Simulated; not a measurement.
# Interface layers in Mo/SiC/Mo, part 5 of 6

The clean Mo/SiC/Mo junction against two with a changed interface. Both electrodes are Mo bcc(001); the barrier is SiC zinc blende(001) (Si and Si faces). In the first transport cell, after relaxation, the nearest pair of electrode and barrier is Mo–Si at 2.65 Å, at a slant, at the lower face and Mo–Si at 2.65 Å, at a slant, at the upper one. Added layers are forced onto the same net, whatever their own spacing. All share a net of side 3.15 Å, which strains the lower electrode by +0.0 % and the barrier by +1.7 %, against typed lattice constants near PBE's. The first steps treat the bulk electrodes alone.

PBE DFT, plane waves, PAW files (the session's first sound run).

So far, transmission at the Fermi level (a spin, zone mean): step 4 (the open system: T(E), inserted clean, atomic planes in the barrier 9) 0.0330; step 5 (conductance, inserted clean, atomic planes in the barrier 9) 0.0235.

### 7. Transmission over a wide range of energy, inserted 1 monolayer of Ti at the left face, gap between the electrodes 12.99 Å

This step: PBE DFT, plane waves, PAW files; ballistic transmission by layer matching between semi-infinite leads.

System of this step: Mo/1 monolayer of Ti/SiC/Mo. The cell holds 32 atoms: 22 Mo, 1 Ti, 5 Si and 4 C. Its edges and angles: a = 3.150 Å, b = 3.150 Å, c = 58.523 Å, α = 90.0°, β = 90.0°, γ = 90.0°. Regions: left electrode, 11 atoms (11 Mo); barrier, 10 atoms (1 Ti, 5 Si and 4 C); right electrode, 11 atoms (11 Mo). Vacuum lies along c.

A wide window again for the changed junction, to set beside the clean one.

input.yaml reads:

```yaml
crystal:
  lattice:
    - [3.15, 0.0, 0.0]
    - [0.0, 3.15, 0.0]
    - [0.0, 0.0, 58.5228613865]
  atoms:
    - { symbol: Mo, position: [0.0, 0.0, 0.1196113764] }
    - { symbol: Mo, position: [0.5, 0.5, 0.1466710123] }
    - { symbol: Mo, position: [0.0, 0.0, 0.1737306482] }
    - { symbol: Mo, position: [0.5, 0.5, 0.2007902842] }
    - { symbol: Mo, position: [0.0, 0.0, 0.2278499201] }
    - { symbol: Mo, position: [0.5, 0.5, 0.254909556] }
    - { symbol: Mo, position: [0.0, 0.0, 0.281969192] }
    - { symbol: Mo, position: [0.5, 0.5, 0.3090288279] }
    - { symbol: Mo, position: [0.0, 0.0, 0.3360884639] }
    - { symbol: Mo, position: [0.5, 0.5, 0.3631480998] }
    - { symbol: Mo, position: [0.0, 0.0, 0.3893373149] }
    - { symbol: Ti, position: [0.5, 0.5, 0.4156463297] }
    - { symbol: Si, position: [0.0, 0.0, 0.4374409999] }
    - { symbol: C, position: [0.5, 0.0, 0.4558632165] }
    - { symbol: Si, position: [0.5, 0.5, 0.4743629257] }
    - { symbol: C, position: [0.0, 0.5, 0.4925058858] }
    - { symbol: Si, position: [0.0, 0.0, 0.5112776559] }
    - { symbol: C, position: [0.5, 0.0, 0.5295207417] }
    - { symbol: Si, position: [0.5, 0.5, 0.5481105659] }
    - { symbol: C, position: [0.0, 0.5, 0.5664049365] }
    - { symbol: Si, position: [0.0, 0.0, 0.586697184] }
    - { symbol: Mo, position: [0.5, 0.5, 0.6112919052] }
    - { symbol: Mo, position: [0.0, 0.0, 0.6368519002] }
    - { symbol: Mo, position: [0.5, 0.5, 0.6639115361] }
    - { symbol: Mo, position: [0.0, 0.0, 0.6909711721] }
    - { symbol: Mo, position: [0.5, 0.5, 0.718030808] }
    - { symbol: Mo, position: [0.0, 0.0, 0.745090444] }
    - { symbol: Mo, position: [0.5, 0.5, 0.7721500799] }
    - { symbol: Mo, position: [0.0, 0.0, 0.7992097158] }
    - { symbol: Mo, position: [0.5, 0.5, 0.8262693518] }
    - { symbol: Mo, position: [0.0, 0.0, 0.8533289877] }
    - { symbol: Mo, position: [0.5, 0.5, 0.8803886236] }
kpoints:
  mp_grid: { grid: [8, 8, 1] }
scf:
  occupations: { method: fermi_dirac, width: 0.1 }
  max_iter: 150
hamiltonian:
  xc: pbe
output:
  transmission:
    kmesh: [10, 10]
    e_range: [-4, 2]
    de: 0.1
    leads: [[4, 5], [26, 27]]
  dos: { projected: true, e_range: [-6, 5], de: 0.05 }
  write_potential: true
  write_density: true
  volumetric_format: npy
  elf: true
```

Run with:

```console
> dft run input.yaml --threads 4 --pin off --max-ram 12288MiB --backend cpu --events-out ev --progress --plain --runs-dir out
```

Numbers of over 12 decimals in the logs are rounded to 6 here.

The program printed:

```text
[...]
Crystal: 32 atoms, lattice volume = 580.693 Å³
Basis set: ecut = 420 eV, 11451 PW (Γ)
Bands: 214, of which v1, the nominal top of the filled ones, is band 178 counted from 1 (177 counted from 0)
Symmetry: 4 space group operations
[...]
k-points: 25 of 64
[...]
SCF iter   1: F=—  HF=-115711.473191 eV  |F-HF|=—  |Δ(HF+E_count)|=         —  Δρ=7.89e-3  dr2=1.58e1  ethr=1.77e-3  ⟨swp⟩=8.6  Hψ=23673  notcnv=0
[...]
SCF iter   9: F=-115711.317747 eV  HF=-115711.317747 eV  |F-HF|=2.22e-8  |Δ(HF+E_count)|=   5.43e-8  Δρ=2.32e-6  dr2=7.45e-8  ethr=2.81e-11  ⟨swp⟩=9.3  Hψ=15744  notcnv=0
SCF 1 converged in 9 iterations: F = -115711.317747 eV  dr2 = 7.45e-8
[...]
transmission: 252 of 2520 steps passed
transmission: 504 of 2520 steps passed
[...]
transmission: 2520 of 2520 steps passed
[...]
SCF converged after 9 iterations
Free energy (F): -115711.317747 eV
[...]
Internal energy: -115710.688287 eV  (E = F + TS)
E sigma→0 (E₀):  -115711.003017 eV
Entropy (-TS):   -0.629460 eV (-19.671 meV/atom)
Fermi energy:    13.931605 eV
[...]
--- Band table (eV; the first three rows and the last of 25) ---
  k-point 0: bands = [... 174 lower, 13.4928, 13.5354, 13.5369, 13.5395, 13.6836, 13.6985, 13.8853, 13.8864, ... 32 higher]
  k-point 1: bands = [... 174 lower, 13.6421, 13.6733, 13.7092, 13.7724, 13.8280, 13.9357, 13.9578, 14.0391, ... 32 higher]
  k-point 2: bands = [... 174 lower, 13.4905, 13.4935, 14.0089, 14.1780, 14.1860, 14.2046, 14.2168, 14.2374, ... 32 higher]
  k-point 24: bands = [... 174 lower, 14.9273, 14.9980, 15.1492, 15.1503, 15.5093, 15.5141, 15.5255, 15.5673, ... 32 higher]
--- Transmission ---
  basis      : 89 plane waves across, 70 finite elements along
  points     : 36, standing for a mesh of 10 x 10
[...]
channels       : 1.620000e0 a spin
[...]
slowest decay  : 0.0715 /Å at (0.5000, 0.2000)
[...]
channels       : 1.620000e0 a spin
[...]
slowest decay  : 0.0697 /Å at (0.5000, 0.2000)
  junction   : crystal 0 to crystal 1, 14.82 to 43.51 Å
    transmission   : 1.960913e-2 a spin
[...]
```

Elapsed: 7.1 min, on 4 threads of Arm Neoverse V1, shared host; peak memory 4.7 GiB.

This step gave:

```yaml
free_energy: -115711.3177 eV
fermi_energy: 13.93 eV
transmission_at_the_fermi_level_a_spin_zone_mean: 0.01961
channels_of_the_lower_lead: 1.62
channels_of_the_upper_lead: 1.62
potential_step_in_the_lower_lead: 52 meV
potential_step_in_the_upper_lead: 31.4 meV
```

One spin. Table of transmission, zone mean by energy, zero at the Fermi level:

energy (eV), transmission, zone mean and a bar:
```
    -4.00      0.392 ##############################
    -3.80      0.344 ##########################
    -3.70      0.338 ##########################
    -3.50      0.186 ##############
    -3.40      0.120 #########
    -3.20      0.159 ############
    -3.00      0.184 ##############
    -2.90      0.157 ############
    -2.70      0.172 #############
    -2.50      0.095 #######
    -2.40      0.098 #######
    -2.20      0.029 ##
    -2.10      0.032 ##
    -1.90      0.029 ##
    -1.70      0.015 #
    -1.60      0.011 
    -1.40      0.010 
    -1.20      0.008 
    -1.10      0.007 
    -0.90      0.008 
    -0.80      0.005 
    -0.60      0.007 
    -0.40      0.009 
    -0.30      0.007 
    -0.10      0.012 #
     0.00      0.020 #
     0.10      0.028 ##
     0.20      0.037 ###
     0.40      0.043 ###
     0.50      0.027 ##
     0.70      0.043 ###
     0.90      0.036 ##
     1.00      0.035 ##
     1.20      0.079 ######
     1.40      0.069 #####
     1.50      0.080 ######
     1.70      0.096 #######
     1.80      0.093 #######
     1.90      0.113 ########
     2.00      0.097 #######
```

One spin. Table of open channels, zone mean by energy, zero at the Fermi level:

```csv
energy (eV),lower lead,upper lead
-4.00,1.93,1.93
-3.80,1.85,1.85
-3.60,1.55,1.57
-3.40,0.93,0.93
-3.20,1.89,1.89
-3.00,2.29,2.29
-2.80,2.45,2.45
-2.60,1.67,1.67
-2.30,1.71,1.71
-2.10,2.07,2.07
-1.90,2.63,2.55
-1.70,3.31,3.31
-1.50,2.71,2.71
-1.30,2.1,2.1
-1.10,1.94,1.94
-0.90,1.74,1.74
-0.70,1.5,1.5
-0.50,1.38,1.38
-0.30,1.54,1.54
-0.10,1.7,1.7
0.00,1.62,1.62
0.10,1.82,1.78
0.30,1.94,1.94
0.60,2.34,2.3
0.80,2.66,2.58
1.00,2.9,2.9
1.20,2.58,2.74
1.40,2.54,2.54
1.60,2.5,2.5
1.80,2.26,2.26
2.00,2.42,2.42
```

Transmission over k1 and k2. At 0.0000 eV from the Fermi level; zeros and values more than six decades under the largest are shown at that floor.

log10 of the mean of each cell; the least values stand at a floor. Values, 10 rows by 10 columns:
```
-1.1 -1.1 -6.1 -6.1 -2.6 -1.8 -2.6 -6.1 -6.1 -1.1
-6.1 -6.1 -6.1 -6.1 -2.4 -2.7 -2.4 -6.1 -6.1 -6.1
-6.1 -6.1 -6.1 -2.9 -3.4 -3.7 -3.4 -2.9 -6.1 -6.1
-2.5 -2.1 -2.7 -2.0 -2.1 -2.3 -2.1 -2.0 -2.7 -2.1
-2.2 -2.0 -4.5 -3.5 -2.2 -1.5 -2.2 -3.5 -4.5 -2.0
-2.5 -2.1 -2.7 -2.0 -2.1 -2.3 -2.1 -2.0 -2.7 -2.1
-6.1 -6.1 -6.1 -2.9 -3.4 -3.7 -3.4 -2.9 -6.1 -6.1
-6.1 -6.1 -6.1 -6.1 -2.4 -2.7 -2.4 -6.1 -6.1 -6.1
-1.1 -1.1 -6.1 -6.1 -2.6 -1.8 -2.6 -6.1 -6.1 -1.1
-0.1 -0.7 -6.1 -6.1 -1.9 -1.8 -1.9 -6.1 -6.1 -0.7
```
Columns: k1 (b1) from -0.5 to 0.4; rows upwards: k2 (b2) from -0.5 to 0.4.

Open channels of the lower lead over k1 and k2. At 0.0000 eV from the Fermi level.

Values, 10 rows by 10 columns:
```
2.00 1.00 0.00 0.00 3.00 4.00 3.00 0.00 0.00 1.00
0.00 0.00 0.00 0.00 1.00 3.00 1.00 0.00 0.00 0.00
0.00 0.00 0.00 1.00 2.00 2.00 2.00 1.00 0.00 0.00
4.00 3.00 1.00 2.00 4.00 4.00 4.00 2.00 1.00 3.00
4.00 4.00 3.00 2.00 4.00 4.00 4.00 2.00 3.00 4.00
4.00 3.00 1.00 2.00 4.00 4.00 4.00 2.00 1.00 3.00
0.00 0.00 0.00 1.00 2.00 2.00 2.00 1.00 0.00 0.00
0.00 0.00 0.00 0.00 1.00 3.00 1.00 0.00 0.00 0.00
2.00 1.00 0.00 0.00 3.00 4.00 3.00 0.00 0.00 1.00
2.00 2.00 0.00 0.00 4.00 4.00 4.00 0.00 0.00 2.00
```
Columns: k1 (b1) from -0.5 to 0.4; rows upwards: k2 (b2) from -0.5 to 0.4.

Projected DOS an atom over height of the atomic layer and energy from the Fermi level. Layers: Mo Mo Mo Mo Mo Mo Mo Mo Mo Mo Mo Ti Si C Si C Si C Si C Si Mo Mo Mo Mo Mo Mo Mo Mo Mo Mo Mo; projections on atoms miss part of the total, and the computed bands can run out at the top of the range; a column is the mean of 2 neighbouring layers, the last of those left over.

Values in states/eV, 22 rows by 16 columns, each cell a mean:
```
1.41 1.08 1.18 1.23 1.13 1.07 0.13 0.10 0.08 0.11 0.59 1.25 1.08 1.14 1.06 1.35
1.05 0.75 0.86 0.77 0.74 0.76 0.13 0.06 0.05 0.11 0.63 0.90 0.76 0.88 0.77 1.08
1.07 0.67 0.86 0.89 0.78 0.95 0.18 0.07 0.06 0.11 0.63 0.85 0.87 0.86 0.71 1.14
1.65 0.57 0.49 0.51 0.41 0.50 0.10 0.04 0.04 0.10 0.47 0.40 0.40 0.41 0.49 1.55
1.20 0.50 0.44 0.45 0.46 0.87 0.18 0.05 0.04 0.17 0.78 0.57 0.52 0.50 0.58 1.28
1.33 0.58 0.49 0.50 0.53 0.88 0.19 0.04 0.03 0.11 0.53 0.38 0.45 0.46 0.53 1.24
1.01 0.68 0.62 0.67 0.75 1.04 0.15 0.03 0.03 0.12 0.63 0.58 0.66 0.69 0.71 1.07
1.26 1.28 1.19 1.18 1.32 1.24 0.17 0.04 0.04 0.14 0.71 0.83 1.07 1.15 1.24 1.22
1.34 1.62 1.80 1.80 1.55 1.31 0.16 0.04 0.05 0.15 0.80 1.42 1.86 1.83 1.65 1.40
1.46 1.20 1.40 1.38 1.15 1.18 0.19 0.07 0.08 0.14 0.69 1.32 1.51 1.40 1.17 1.36
1.16 0.95 0.81 0.83 1.03 0.95 0.24 0.21 0.25 0.21 0.69 1.17 0.90 0.81 0.96 1.21
1.72 1.52 1.63 1.59 1.54 1.14 0.29 0.35 0.40 0.29 0.71 1.40 1.38 1.53 1.45 1.65
1.39 1.67 1.64 1.60 1.71 0.75 0.31 0.47 0.55 0.44 0.81 1.74 1.68 1.74 1.70 1.46
1.55 1.22 1.28 1.32 1.38 0.91 0.49 0.57 0.50 0.46 0.64 1.59 1.39 1.25 1.25 1.52
0.85 1.10 0.84 0.82 1.09 0.83 0.59 0.47 0.66 0.50 0.65 1.02 0.83 0.88 1.13 0.93
0.89 1.49 1.65 1.63 1.50 0.92 0.60 0.50 0.48 0.51 0.79 1.24 1.45 1.64 1.45 0.84
0.80 1.36 1.19 1.22 1.24 0.70 0.67 0.56 0.60 0.54 0.66 1.29 1.37 1.15 1.37 0.79
0.54 1.33 1.22 1.20 1.29 0.53 0.53 0.49 0.57 0.41 0.59 1.30 1.21 1.28 1.36 0.57
0.28 0.78 1.06 1.10 0.86 0.33 0.47 0.45 0.51 0.47 0.55 1.00 0.98 1.01 0.77 0.27
0.12 0.26 0.35 0.37 0.29 0.19 0.46 0.48 0.44 0.52 0.50 0.48 0.40 0.34 0.26 0.12
0.07 0.13 0.16 0.13 0.14 0.14 0.52 0.58 0.43 0.49 0.36 0.18 0.14 0.17 0.13 0.07
0.05 0.10 0.10 0.12 0.10 0.10 0.33 0.35 0.33 0.29 0.23 0.13 0.11 0.08 0.09 0.04
```
Columns: height of the atomic layer (Å) from 7.79 to 50.7 (not evenly spaced); rows upwards: energy from the Fermi level (eV) from -6 to 1.

ELF in the ca plane at fractional y = 0.500, with atoms of Mo and Ti and Si and C within 0.2 Å of it. It is the smooth field of the valence electrons, not physical close to the nuclei.

Ten even steps from '0' (0.02) to '9' (0.92), each cell a mean:
```
44322344444222444553114663101488437730002588
42233234432332245421211331012589976410013699
23677523324777424325564100122158863100132269
13745722215647513225125100132232420000232223
23767622325767423226355100132135641000232136
32465324423565335413442121122379975200122489
43211244443111344541012452101589767520012699
44433444344333444454235774101477217741001586
```
Columns run along c (16.0 Å, from fractional 0.29 to 0.56 of the cell), rows up along a (3.1 Å). Atoms in or near the plane, at fractional coordinates: Mo at (0.31, 0.50), Mo at (0.36, 0.50), Ti at (0.42, 0.50), Si at (0.47, 0.50), C at (0.49, 0.00), Si at (0.55, 0.50).

Valence density in the ca plane at fractional y = 0.500, with atoms of Mo and Ti and Si and C within 0.2 Å of it. It is the smooth field of the valence electrons, not physical close to the nuclei.

Ten even steps from '0' (0.1 e/Å³) to '9' (6.5 e/Å³), each cell a mean:
```
00012210000000012210000000000000000000000000
00011100000000011100000111000000110000001110
00000000000000000000001575200003663000014762
00000000000000000000003898300016996100027994
00000000000000000000002797300015995100016984
00001000000000011000001243100001331000002331
00012210000000012210000000000000000000000000
00012221000000012220000000000000000000000000
```
Columns run along c (16.0 Å, from fractional 0.46 to 0.74 of the cell), rows up along a (3.1 Å). Atoms in or near the plane, at fractional coordinates: Si at (0.47, 0.50), C at (0.49, 0.00), Si at (0.55, 0.50), C at (0.57, 0.00), Mo at (0.61, 0.50), Mo at (0.66, 0.50), Mo at (0.72, 0.50).

Electrostatic potential energy in the ca plane at fractional y = 0.500, with atoms of Mo and Ti and Si and C within 0.2 Å of it. With pseudopotentials it is smooth inside the atoms' cores, unlike the true potential.

Values in eV, 5 rows by 16 columns, each cell a mean:
```
 10 -12  -6  15  12   2 -21  13   9  10  14   9   9  15  11   8
-17  -9  14  15  -4 -21  11  12 -28 -19  13 -24 -25  13 -14 -33
-35 -22  14  15 -15 -40  11  11 -47 -37  11 -42 -43  12 -30 -53
 -6  -3  11  15   3  -8   8  13 -14  -8  14 -11 -11  14  -4 -18
 13 -21 -15  14  14   0 -36  13  13  13  14  13  13  15  14  12
```
Columns run along c (16.0 Å, from fractional 0.46 to 0.74 of the cell; values clipped at the 3rd and 97th percentile), rows up along a (3.1 Å). Atoms in or near the plane, at fractional coordinates: Si at (0.47, 0.50), C at (0.49, 0.00), Si at (0.55, 0.50), C at (0.57, 0.00), Mo at (0.61, 0.50), Mo at (0.66, 0.50), Mo at (0.72, 0.50).

At the Fermi level the transmission is 0.020, as a zone mean for one spin on this coarse mesh. In the worse lead the potential repeats within 52 meV, which the program flags as too much for a lead, so G carries that doubt.

### 8. Conductance, inserted 1 monolayer of Ti at the left face, gap between the electrodes 12.99 Å

The conductance of the changed junction, on the mesh and energies of the first conductance run.

Edit input.yaml of step 7 so:

```diff
@@ -47,10 +47,5 @@
   transmission:
-    kmesh: [10, 10]
-    e_range: [-4, 2]
-    de: 0.1
+    kmesh: [26, 26]
+    e_range: [-0.26, 0.27]
+    de: 0.0375
     leads: [[4, 5], [26, 27]]
-  dos: { projected: true, e_range: [-6, 5], de: 0.05 }
-  write_potential: true
-  write_density: true
-  volumetric_format: npy
-  elf: true
```

The program printed:

```text
[...]
Crystal: 32 atoms, lattice volume = 580.693 Å³
Basis set: ecut = 420 eV, 11451 PW (Γ)
Bands: 214, of which v1, the nominal top of the filled ones, is band 178 counted from 1 (177 counted from 0)
Symmetry: 4 space group operations
[...]
k-points: 25 of 64
[...]
SCF iter   1: F=—  HF=-115711.473191 eV  |F-HF|=—  |Δ(HF+E_count)|=         —  Δρ=7.89e-3  dr2=1.58e1  ethr=1.77e-3  ⟨swp⟩=8.6  Hψ=23673  notcnv=0
[...]
SCF iter   9: F=-115711.317747 eV  HF=-115711.317747 eV  |F-HF|=2.22e-8  |Δ(HF+E_count)|=   5.43e-8  Δρ=2.32e-6  dr2=7.45e-8  ethr=2.81e-11  ⟨swp⟩=9.3  Hψ=15744  notcnv=0
SCF 1 converged in 9 iterations: F = -115711.317747 eV  dr2 = 7.45e-8
[...]
transmission: 1118 of 11172 steps passed
transmission: 2235 of 11172 steps passed
[...]
transmission: 11172 of 11172 steps passed
SCF converged after 9 iterations
Free energy (F): -115711.317747 eV
[...]
Internal energy: -115710.688287 eV  (E = F + TS)
E sigma→0 (E₀):  -115711.003017 eV
Entropy (-TS):   -0.629460 eV (-19.671 meV/atom)
Fermi energy:    13.931605 eV
[...]
--- Band table (eV; the first three rows and the last of 25) ---
  k-point 0: bands = [... 174 lower, 13.4928, 13.5354, 13.5369, 13.5395, 13.6836, 13.6985, 13.8853, 13.8864, ... 32 higher]
  k-point 1: bands = [... 174 lower, 13.6421, 13.6733, 13.7092, 13.7724, 13.8280, 13.9357, 13.9578, 14.0391, ... 32 higher]
  k-point 2: bands = [... 174 lower, 13.4905, 13.4935, 14.0089, 14.1780, 14.1860, 14.2046, 14.2168, 14.2374, ... 32 higher]
  k-point 24: bands = [... 174 lower, 14.9273, 14.9980, 15.1492, 15.1503, 15.5093, 15.5141, 15.5255, 15.5673, ... 32 higher]
--- Transmission ---
  basis      : 89 plane waves across, 57 finite elements along
  points     : 196, standing for a mesh of 26 x 26
[...]
filled         : 12.6 meV under the level at which it is neutral
    channels       : 1.606509e0 a spin
[...]
slowest decay  : 0.0166 /Å at (0.2308, 0.1923)
[...]
filled         : 18.7 meV under the level at which it is neutral
    channels       : 1.606509e0 a spin
[...]
slowest decay  : 0.0127 /Å at (0.2308, 0.1923)
  junction   : crystal 0 to crystal 1, 14.82 to 43.51 Å
    transmission   : 1.936494e-2 a spin
[...]
resistance     : 6.5473e-2 Ω µm² beyond half of each lead's own
```

The job ended after 11 min (4 threads; peak memory 3.9 GiB; 34 min of CPU time).

This step gave:

```
transmission at the Fermi level (a spin, zone mean) : 0.01936
channels of the lower lead                          : 1.607
channels of the upper lead                          : 1.607
junction conductance                                : 1.51e13 S/m²
error estimates by source, in the log's order       : 0.2, 0, 15.2, 42.4, 6.6 %
resistance-area product beyond the leads            : 0.06547 Ω um²
```

One spin. Transmission, zone mean against energy, zero at the Fermi level:

```
energy (eV)  transmission, zone mean
     -0.260                  0.00747
     -0.223                  0.00772
     -0.185                  0.00867
     -0.147                  0.00993
     -0.110                   0.0116
     -0.072                   0.0140
     -0.035                   0.0174
      0.003                   0.0194
      0.040                   0.0223
      0.077                   0.0243
      0.115                   0.0255
      0.152                   0.0293
      0.190                   0.0364
      0.228                   0.0416
      0.265                   0.0430
```

One spin. Table of open channels, zone mean by energy, zero at the Fermi level:

```csv
energy (eV),lower lead,upper lead
-0.260,1.51,1.51
-0.223,1.61,1.56
-0.185,1.61,1.58
-0.147,1.59,1.61
-0.110,1.59,1.59
-0.072,1.60,1.61
-0.035,1.61,1.59
0.003,1.61,1.61
0.040,1.59,1.58
0.077,1.57,1.57
0.115,1.67,1.66
0.152,1.75,1.72
0.190,1.84,1.84
0.228,1.90,1.87
0.265,2.06,2.01
```

Transmission over k1 and k2. At 0.0025 eV from the Fermi level; zeros and values more than six decades under the largest are shown at that floor.

log10 of the mean of each cell; the least values stand at a floor. Values, 12 rows by 16 columns:
```
-0.4 -0.7 -1.7 -6.1 -6.1 -4.4 -2.3 -1.9 -1.8 -2.0 -2.8 -5.1 -6.1 -6.1 -1.1 -0.5
-1.9 -1.9 -2.0 -6.1 -6.1 -6.1 -2.9 -2.2 -2.0 -2.4 -3.4 -6.1 -6.1 -6.1 -1.8 -2.2
-6.1 -6.1 -6.1 -6.1 -6.1 -3.0 -2.5 -2.9 -3.0 -2.8 -2.6 -3.8 -6.1 -6.1 -6.1 -6.1
-3.4 -3.4 -6.1 -5.0 -3.5 -3.0 -3.2 -3.5 -3.6 -3.4 -3.0 -3.2 -3.8 -6.1 -3.9 -3.4
-2.6 -2.5 -2.9 -2.5 -2.1 -2.3 -2.3 -2.2 -2.2 -2.2 -2.4 -2.1 -2.1 -2.9 -2.7 -2.5
-2.3 -2.2 -2.2 -3.0 -3.1 -2.7 -2.0 -1.3 -1.2 -1.5 -2.4 -2.8 -3.2 -2.6 -2.1 -2.2
-2.4 -2.3 -2.4 -2.6 -2.4 -2.3 -2.1 -1.7 -1.4 -1.8 -2.2 -2.3 -2.5 -2.5 -2.3 -2.3
-2.9 -2.7 -4.6 -2.7 -2.2 -2.7 -2.7 -2.7 -2.8 -2.6 -2.8 -2.5 -2.3 -3.8 -3.2 -2.7
-4.0 -6.1 -6.1 -6.1 -4.6 -2.9 -2.9 -3.5 -3.7 -3.2 -2.7 -3.4 -6.1 -6.1 -6.1 -6.1
-6.1 -6.1 -6.1 -6.1 -6.1 -3.5 -2.6 -2.5 -2.4 -2.6 -2.7 -4.3 -6.1 -6.1 -6.1 -6.1
-0.9 -1.1 -1.6 -6.1 -6.1 -5.0 -2.7 -2.0 -1.9 -2.2 -3.3 -5.8 -6.1 -6.1 -1.3 -1.1
-0.2 -0.5 -1.7 -6.1 -6.1 -4.1 -2.2 -1.9 -1.8 -2.0 -2.6 -4.8 -6.1 -6.1 -1.0 -0.3
```
Columns: k1 (b1) from -0.5 to 0.462; rows upwards: k2 (b2) from -0.5 to 0.462.

G = 1.5e13 S/m² (1/G = 0.0663 Ω µm²), 0.83 times the clean junction, a change inside the error estimates. The largest error estimate is 42 %, from the leads' potential steps. In the worse lead the potential repeats within 52 meV, which the program flags as too much for a lead, so G carries that doubt.

(Continued in part 6 of 6.)

[Logs are printed without paths, hosts, clocks, repeated set-up lines and the standing remarks that a program may print on its own settings, such as how far it seeks lower states.]

[Hosts, paths, dates, database ids (printed as entryN), source tags and the programs' standing remarks are cut or masked in the printed files.]
